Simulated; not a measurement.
# Photoemission of a SiC sheet with a substitutional Ni in every 18 sites, part 5 of 6

Aim: core-level components, unfolded bands and work function of a SiC sheet with a substitutional Ni in every 18 sites.

DFT, PBEsol, plane-wave PAW, default files, scalar-relativistic (the session's first sound run).

So far, work function, upper face (eV): step 3 (relaxing the atoms) 4.04; step 4 (bands, DOS and potential) 4.07. Also gap on the path (eV): step 2 (the plain sheet) 2.51.

In doubt: the core-hole state may not be the lowest, which bears on core levels.

## (5) Core levels by total-energy differences

XPS shifts tell sites apart. Each chosen atom gets a core hole in a self-consistent pass of its own.

input.yaml

```yaml
crystal:
  lattice:
    - [9.285, 0.0, 0.0]
    - [-4.6425, 8.0410458741, 0.0]
    - [0.0, 0.0, 14.6284496723]
  atoms:
    - { symbol: Ni_h, position: [0.5526341882, 0.7724126896, 0.5712479141], spin: 1.0 }
    - { symbol: Si, position: [0.7763551909, 0.2197349402, 0.4796569202] }
    - { symbol: C, position: [0.889406557, 0.110393392, 0.4808587936] }
    - { symbol: C, position: [0.556294301, 0.4463485725, 0.4715442963] }
    - { symbol: Si, position: [0.1099134885, 0.5560829922, 0.4731080698] }
    - { symbol: C, position: [0.8914790096, 0.7779254067, 0.4719336343] }
    - { symbol: Si, position: [0.1118420889, 0.8908316786, 0.4676651958] }
    - { symbol: C_h, position: [0.219344926, 0.7779764829, 0.4719854283] }
    - { symbol: Si, position: [0.7900512822, 0.8902335878, 0.5051846402], spin: 0.3 }
    - { symbol: Si, position: [0.7791080519, 0.5560279515, 0.4730196036] }
    - { symbol: Si_h, position: [0.4331650289, 0.8903267427, 0.5051015256], spin: 0.3 }
    - { symbol: Si_h, position: [0.4468879492, 0.5607672044, 0.4778374534], spin: 0.3 }
    - { symbol: C_h, position: [0.2230157812, 0.11311277, 0.4702108842] }
    - { symbol: Si, position: [0.4447932104, 0.2232641251, 0.4720837924] }
    - { symbol: C, position: [0.2230145486, 0.4463799763, 0.4717461178] }
    - { symbol: C, position: [0.5539470554, 0.1104374868, 0.4807063377] }
    - { symbol: C, position: [0.8876106804, 0.4422419132, 0.4713553223] }
    - { symbol: Si_h, position: [0.1114077107, 0.2232891485, 0.4722160425] }
magnetization:
  spin_polarized: true
kpoints:
  mp_grid: { grid: [6, 6, 1] }
scf:
  occupations: { method: fermi_dirac, width: 0.03 }
  n_extra_bands: 14
hamiltonian:
  xc: pbesol
  pseudopotentials: { kind: paw }
output:
  forces: true
  write_potential: true
  volumetric_format: []
  core_levels:
    shells: { C_h: "1s", Ni_h: "2p", Si_h: "2p" }
    counted_from: fermi_level
efield:
  axis: 3
  dipole_correction: true
```

Command:

```bash
$ dft run input.yaml --threads 4 --pin off --max-ram 14336MiB --backend cpu --events-out ev --progress --plain --runs-dir out
```

Numbers of over 12 decimals in the logs are rounded to 6 here.

What it wrote:

```text
[...]
Crystal: 18 atoms, lattice volume = 1092.176 Å³
Basis set: ecut = 420 eV, 21361 PW (Γ), exchange–correlation on 128×128×200 points (8 copies of the dense FFT grid, shifted against one another)
Bands: 57, of which v1, the nominal top of the filled ones, is band 43 counted from 1 (42 counted from 0)
Symmetry: 1 space group operations
k-points: 20 of 36 (time reversal used)
[...]
Starting moments: Σ|m| = 1.9 μB on 4 of 18 sites
[...]
SCF iter   1: F=—  HF=-13385.143239 eV  |F-HF|=—  |Δ(HF+E_count)|=         —  Δρ=3.96e-2 (↑3.42e-2 ↓3.96e-2)  dr2=7.96e1  dr2_m=8.00e-1  M=0.899 μB ∫|m|=0.949 μB  β_m=0.30  ethr=3.10e-3  p=-0.000 e·Å  D=-1.08e-8 V/Å  ΔV_dip=0.00 eV  dr2_dipole=1.32e-2  V_vac-E_F(+/−)=7.37/7.37 eV  ⟨swp⟩=7.9  Hψ=12118  notcnv=0  defer=31
[...]
SCF iter  10: F=—  HF=-13362.456882 eV  |F-HF|=—  |Δ(HF+E_count)|=   2.26e-3  Δρ=1.59e-4 (↑9.55e-5 ↓1.59e-4)  dr2=4.29e-4  dr2_m=8.44e-5  M=1.946 μB ∫|m|=2.004 μB  β_m=1.20  ethr=3.33e-6  p=0.081 e·Å  D=1.34e-2 V/Å  ΔV_dip=-0.20 eV  dr2_dipole=6.73e-7  V_vac-E_F(+/−)=4.05/4.24 eV  ⟨swp⟩=2.2  Hψ=3394  notcnv=0  defer=260
[...]
spin-set hold released at iteration 10 (site moments contracting): the magnetisation degrees of freedom join the quasi-Newton model from the next iteration; the mixer history was flushed
SCF iter  11: F=—  HF=-13362.458011 eV  |F-HF|=—  |Δ(HF+E_count)|=   1.13e-3  Δρ=1.01e-4 (↑6.21e-5 ↓1.01e-4)  dr2=2.73e-4  dr2_m=9.64e-6  M=1.958 μB ∫|m|=2.018 μB  β_m=0.65  ethr=4.99e-7  p=0.079 e·Å  D=1.32e-2 V/Å  ΔV_dip=-0.19 eV  dr2_dipole=1.19e-7  V_vac-E_F(+/−)=4.05/4.24 eV  ⟨swp⟩=2.2  Hψ=3558  notcnv=0  defer=260
density mixer auto → msr1: a metal under ldos (density of states about μ 0.40 of a free-electron gas's, 110 screened modes)
SCF iter  12: F=—  HF=-13362.459289 eV  |F-HF|=—  |Δ(HF+E_count)|=   1.28e-3  Δρ=9.36e-5 (↑9.36e-5 ↓7.42e-5)  dr2=4.84e-5  dr2_m=6.29e-5  M=1.973 μB ∫|m|=2.036 μB  β_m=0.78  ethr=3.17e-7  p=0.076 e·Å  D=1.26e-2 V/Å  ΔV_dip=-0.18 eV  dr2_dipole=3.83e-7  V_vac-E_F(+/−)=4.06/4.25 eV  ⟨swp⟩=2.6  Hψ=3896  notcnv=0  defer=260
[...]
SCF iter  19: F=-13362.459592 eV  HF=-13362.459592 eV  |F-HF|=7.77e-10  |Δ(HF+E_count)|=   8.38e-9  Δρ=2.31e-7 (↑1.95e-7 ↓2.31e-7)  dr2=1.19e-9  dr2_m=2.88e-10  M=1.967 μB ∫|m|=2.028 μB  ethr=3.30e-11  p=0.075 e·Å  D=1.24e-2 V/Å  ΔV_dip=-0.18 eV  dr2_dipole=1.92e-11  V_vac-E_F(+/−)=4.07/4.25 eV  ⟨swp⟩=7.3  Hψ=15019  notcnv=0
SCF 1 converged in 19 iterations: F = -13362.459592 eV  dr2 = 1.19e-9
[...]
── core hole 1/6: 2p of Ni_h 0 ──
── 2p of Ni_h 0: 855.613 eV over the cell without the hole, in 13 iterations ──
── core hole 2/6: 1s of C_h 7 ──
── 1s of C_h 7: 280.157 eV over the cell without the hole, in 14 iterations ──
── core hole 3/6: 2p of Si_h 10 ──
── 2p of Si_h 10: 99.128 eV over the cell without the hole, in 16 iterations ──
── core hole 4/6: 2p of Si_h 11 ──
── 2p of Si_h 11: 99.201 eV over the cell without the hole, in 36 iterations ──
── core hole 5/6: 1s of C_h 12 ──
── 1s of C_h 12: 280.540 eV over the cell without the hole, in 15 iterations ──
── core hole 6/6: 2p of Si_h 17 ──
── 2p of Si_h 17: 99.913 eV over the cell without the hole, in 15 iterations ──
SCF converged after 19 iterations
Magnetization: 1.9667 μB (43.9833 up, 42.0167 down)
Absolute magnetization: 2.0308 μB (∫|ρ↑−ρ↓|, with the PAW one-centre terms)
[...]
Per-site moments (μB) at R_I (Å): [(0.469715, 0.882653), (0.0036471, 0.737732), (0.024605, 0.737732), (0.015387, 0.739141), (0.00425624, 0.736060), (0.040039, 0.731457), (0.00697774, 0.731449), (0.040059, 0.731449), (0.036162, 0.737088), (0.00426838, 0.736068), (0.036264, 0.737135), (0.038859, 0.743445), (0.00665981, 0.735713), (0.00541307, 0.735713), (0.015260, 0.739100), (0.024692, 0.737776), (0.00267999, 0.737454), (0.00539392, 0.735748)]
Free energy (F): -13362.459592 eV
[...]
Internal energy: -13362.455957 eV  (E = F + TS)
E sigma→0 (E₀):  -13362.457775 eV
Entropy (-TS):   -0.003635 eV (-0.202 meV/atom)
Fermi energy:    -1.507130 eV
Dipole field:    D = 0.012399 V/Å  (p = 0.074835 e·Å, saw-weighted, corrected)
Work function:   Φ+ = 4.0669 eV   Φ− = 4.2483 eV
[...]
--- Forces (eV/Å), atoms counted from 1 ---
  atom   1  Ni_h    -0.00103149     0.00883498     0.00187327
  atom   2  Si      -0.00227898    -0.00900344    -0.00049153
  atom   3  C        0.00269445     0.00298256    -0.00291289
  atom   4  C       -0.00143840     0.00461695     0.00426071
  atom   5  Si      -0.00655348    -0.01423312    -0.00888985
  atom   6  C        0.00227392     0.00512503     0.00127289
  atom   7  Si       0.00144048     0.02042446    -0.00007970
  atom   8  C_h      0.00043871     0.00437677     0.00029789
  atom   9  Si       0.00430295    -0.01454829    -0.00138760
  atom  10  Si       0.00124525    -0.01358927    -0.00981003
  atom  11  Si_h    -0.00534087    -0.01701315     0.00035880
  atom  12  Si_h    -0.00151102     0.00816298    -0.00121380
  atom  13  C_h     -0.00252113    -0.00545345    -0.00472694
  atom  14  Si       0.00989720     0.00616160     0.00748060
  atom  15  C        0.00584923     0.00526998     0.00208987
  atom  16  C        0.00033676     0.00194469    -0.00240322
  atom  17  C        0.00199668     0.00371317     0.00671975
  atom  18  Si_h    -0.00980041     0.00222364     0.00748492
  max |Σ_I F_I| component: 7.69e-5 eV/Å
--- Band table (eV; the first three rows and the last of 40) ---
  k-point 0 ↑: bands = [... 39 lower, -3.8772, -3.1568, -2.4418, -1.6271, -1.5495, -0.8319, 0.0175, 0.2173, ... 10 higher]
  k-point 1 ↑: bands = [... 39 lower, -3.8166, -3.1492, -2.5591, -1.7349, -1.5960, -0.9344, 0.0506, 0.2784, ... 10 higher]
  k-point 2 ↑: bands = [... 39 lower, -3.4642, -3.1764, -2.8572, -1.9224, -1.6829, -1.1600, 0.0779, 0.3405, ... 10 higher]
  k-point 19 ↓: bands = [... 39 lower, -3.2703, -3.0678, -3.0443, -1.4570, -1.1418, -0.7804, 0.2674, 0.5740, ... 10 higher]
--- Core levels from the Fermi level (as output.core_levels.counted_from types it; the mesh's points show a gap at the count of the electrons; a hole's nearest image at 9.3 Å) ---
  atom         alike  shell      binding/eV   shift/eV difference/eV images/eV   SCF
  Ni_h 0           1     2p         855.613     +0.000       855.613         –    13
  C_h 7            1     1s         280.157     +0.000       280.157         –    14
  Si_h 10          1     2p          99.128     +0.000        99.128         –    16
  Si_h 11          1     2p          99.201     +0.073        99.201         –    36
  C_h 12           1     1s         280.540     +0.383       280.540         –    15
  Si_h 17          1     2p          99.913     +0.784        99.913         –    15
  the dataset of Ni_h with a 2p hole: scattering error 0.002 eV; free atom: scalar-relativistic, large and small components
  the two lines of Ni_h's 2p: 2p1/2 +11.402 eV and 2p3/2 -5.701 eV off its levels, 1 : 2 in strength
  the dataset of C_h with a 1s hole: scattering error 0.003 eV (0.001 eV in the local channel); free atom: scalar-relativistic, large and small components
  the dataset of Si_h with a 2p hole: scattering error 0.000 eV (0.000 eV in the local channel); free atom: scalar-relativistic, large and small components
  the two lines of Si_h's 2p: 2p1/2 +0.408 eV and 2p3/2 -0.204 eV off its levels, 1 : 2 in strength
  Ni_h 0 2p: stability_check_not_made
  C_h 7 1s: stability_check_not_made
  Si_h 10 2p: stability_check_not_made
  Si_h 11 2p: magnetization_residual_over_threshold, negative_dielectric_reading
  C_h 12 1s: stability_check_not_made
  Si_h 17 2p: stability_check_not_made
```

Wall time 33 min (4 threads of Arm Neoverse V1, shared host); peak memory 3.7 GiB.

This step gave:

```yaml
gap_by_band_count: 0.09253 eV
```

Each level is the free energy with the hole less that without it. The input sends the electron to the Fermi level, but the cell has a gap, so it lands in the lowest empty state and these are excitation energies. The hole's nearest image is 9.3 Å away.

```csv
atom,region,shell,level (eV),shift (eV),j lines (eV),doubts
Ni1,centre,2p,855.61,-,867.02 / 849.91,stability check not made
C8,next shell,1s,280.16,-0.38,-,stability check not made
Si11,centre,2p,99.13,-0.78,99.54 / 98.92,stability check not made
Si12,centre,2p,99.20,-0.71,99.61 / 99.00,"magnetization residual over threshold, negative dielectric reading"
C13,far,1s,280.54,+0.00,-,stability check not made
Si18,far,2p,99.91,+0.00,100.32 / 99.71,stability check not made
```

Levels of p, d and f shells are means over their two j lines, weighted by degeneracy; the splitting comes from the atom's own solve. Shifts count from the last listed atom of each element.

The C 1s lines of the listed atoms alone (other atoms of the cell aren't counted), as Gaussians 0.8 eV wide, no depth weighting. Table of intensity by C 1s level; read off at these points:

```
C 1s level (eV)  intensity (%)
         278.70        0.00599
         278.80         0.0203
         278.90         0.0632
         279.00          0.180
         279.10          0.473
         279.20           1.14
         279.30           2.52
         279.40           5.12
         279.50           9.59
         279.60           16.6
         279.70           26.5
         279.80           39.2
         279.90           54.0
         280.00           69.3
         280.10           83.2
         280.20           93.7
         280.30           99.3
         280.36          100.0
         280.40           99.2
         280.50           93.4
         280.60           82.7
         280.70           68.8
         280.80           53.5
         280.90           38.8
         281.00           26.1
         281.10           16.3
         281.20           9.40
         281.30           5.00
         281.40           2.45
         281.50           1.10
         281.60          0.457
         281.70          0.174
         281.80         0.0608
         281.90         0.0195
         282.00        0.00574
```

The Si 2p lines of the listed atoms alone (other atoms of the cell aren't counted), as Gaussians 0.3 eV wide, no depth weighting. The intensity by Si 2p level; read off at these points:

Si 2p level (eV), intensity (%) and a bar:
```
    98.30          0 
    98.40          0 
    98.50          0 
    98.60          2 #
    98.70         15 ####
    98.80         48 ##############
    98.90         90 ###########################
    98.97        100 ##############################
    99.00         96 #############################
    99.10         58 #################
    99.20         21 ######
    99.30         10 ###
    99.40         25 #######
    99.50         57 #################
    99.60         85 ##########################
    99.65         89 ###########################
    99.70         84 #########################
    99.80         52 ################
    99.90         19 ######
   100.00          5 ##
   100.10          6 ##
   100.20         17 #####
   100.30         26 ########
   100.31         26 ########
   100.40         21 ######
   100.50         10 ###
   100.60          2 #
   100.70          0 
   100.80          0 
   100.90          0
```

The cell carries a net spin moment of 1.97 μB and an absolute one of 2.03 μB.

[end of part 5 of 6]

[Logs are printed without paths, hosts, clocks, repeated set-up lines and the standing remarks that a program may print on its own settings, such as how far it seeks lower states.]

[Hosts, paths, dates, database ids (printed as entryN), source tags and the programs' standing remarks are cut or masked in the printed files.]

[Maps of the electrostatic potential energy from the program leave out the sawtooth potential of an applied field or a dipole correction, so their vacuum need not be flat; work functions include it.]
